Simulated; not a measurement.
# InH (model cell, started as zinc blende), mode at q = (0, 0, -0.5) of 828.9i cm⁻¹, pattern of space group no. 160: energy from the parent against largest atomic shift, fitted and tested on a withheld row

System: InH (model cell, started as zinc blende), mode at q = (0, 0, -0.5) of 828.9i cm⁻¹, pattern of space group no. 160, 2 In and 2 H in the cell. Cell as run: a = 3.595, b = 3.595, c = 6.226 Å, angles 90.0, 73.2, 60.0°, 4 atoms. From the study “What InH (model cell, started as zinc blende) distorts into”.

Method: DFT PBEsol, scalar-relativistic, plane waves, PAW. Settings shared by all rows: cutoff 420 eV, 12×12×12 k-mesh, Methfessel-Paxton occupations, smearing width 0.15 eV. Each path keeps the symmetry of its pattern, so a lower phase may lie along a pattern not tried. A phonon run warned that its eigensolver left some bands unconverged in a pass. The starting cell was built on a prototype and not taken from a measurement, so the phase need not exist.

Computed values, one withheld:

| largest atomic shift (Å) | energy from the parent (meV/atom) |
| --- | --- |
| 0 | 0.00 |
| 0.04 | -1.22 |
| 0.08 | -4.27 |
| 0.14 | -11.10 |
| 0.22 | -21.83 |
| 0.32 | -32.57 |
| 0.45 | ? |
| 0.6 | 33.64 |

**Question.** Fit the rows given and predict the energy from the parent at largest atomic shift = 0.45 Å.

**Law.** Measured from the parent, where it is zero, the energy is expanded in even powers of the amplitude, as for a mode whose two signs are alike. In symbols, E = c2 u² + c4 u⁴ + c6 u⁶, with energy from the parent in meV/atom.

**Fit.** Least squares on 6 rows gives c2 = -605.35, c4 = 3162.07 and c6 = -3391.62.

| largest atomic shift (Å) | computed | fit | computed − fit |
| --- | --- | --- | --- |
| 0.04 | -1.22 | -0.960 | -0.260 |
| 0.08 | -4.27 | -3.746 | -0.524 |
| 0.14 | -11.10 | -10.676 | -0.424 |
| 0.22 | -21.83 | -22.276 | 0.446 |
| 0.32 | -32.57 | -32.473 | -0.097 |
| 0.6 | 33.64 | 33.639 | 0.001 |

The quadratic term is negative, so the parent is unstable along this mode; the fit's minimum lies at u = 0.344 Å, 33 meV/atom down.

**Prediction.** At largest atomic shift = 0.45 Å the law predicts -21.082 meV/atom. The computed value is -28.30 meV/atom, 7.218 below the prediction (34.2 % of it). The row lies between fitted rows, so this is an interpolation. The miss is 21 times the rms residual of the fit, 0.349.

So the prediction fails: the law follows the fitted rows but not this one.

Wall times in the study that this comes from, which may hold more runs than are used here (PBEsol, InH, cutoff 420 eV), all on 4 threads of Arm Neoverse N1, shared host:

| run | atoms | k-mesh | q-mesh | runs | wall time |
| --- | --- | --- | --- | --- | --- |
| SCF | 2 | 6×6×6 | – | 1 | 0.86 s |
| cell relaxation | 2 | 12×12×12 | – | 3 | 3.4 to 16 s each |
| DFPT phonons | 2 | 12×12×12 | – | 1 | 10 s |
| DFPT phonons | 2 | 12×12×12 | 4×4×4 | 1 | 4.7 min |
| SCF | 4 | 10×10×8 | – | 10 | 6.3 to 18 s each |
| cell relaxation | 4 | 10×10×8 | – | 2 | 23 to 43 s each |
| DFPT phonons | 4 | 10×10×8 | – | 1 | 1.8 min |
| SCF | 4 | 12×12×12 | – | 9 | 8.8 to 13 s each |

[Hosts, paths, dates, database ids (printed as entryN), source tags and the programs' standing remarks are cut or masked in the printed files.]
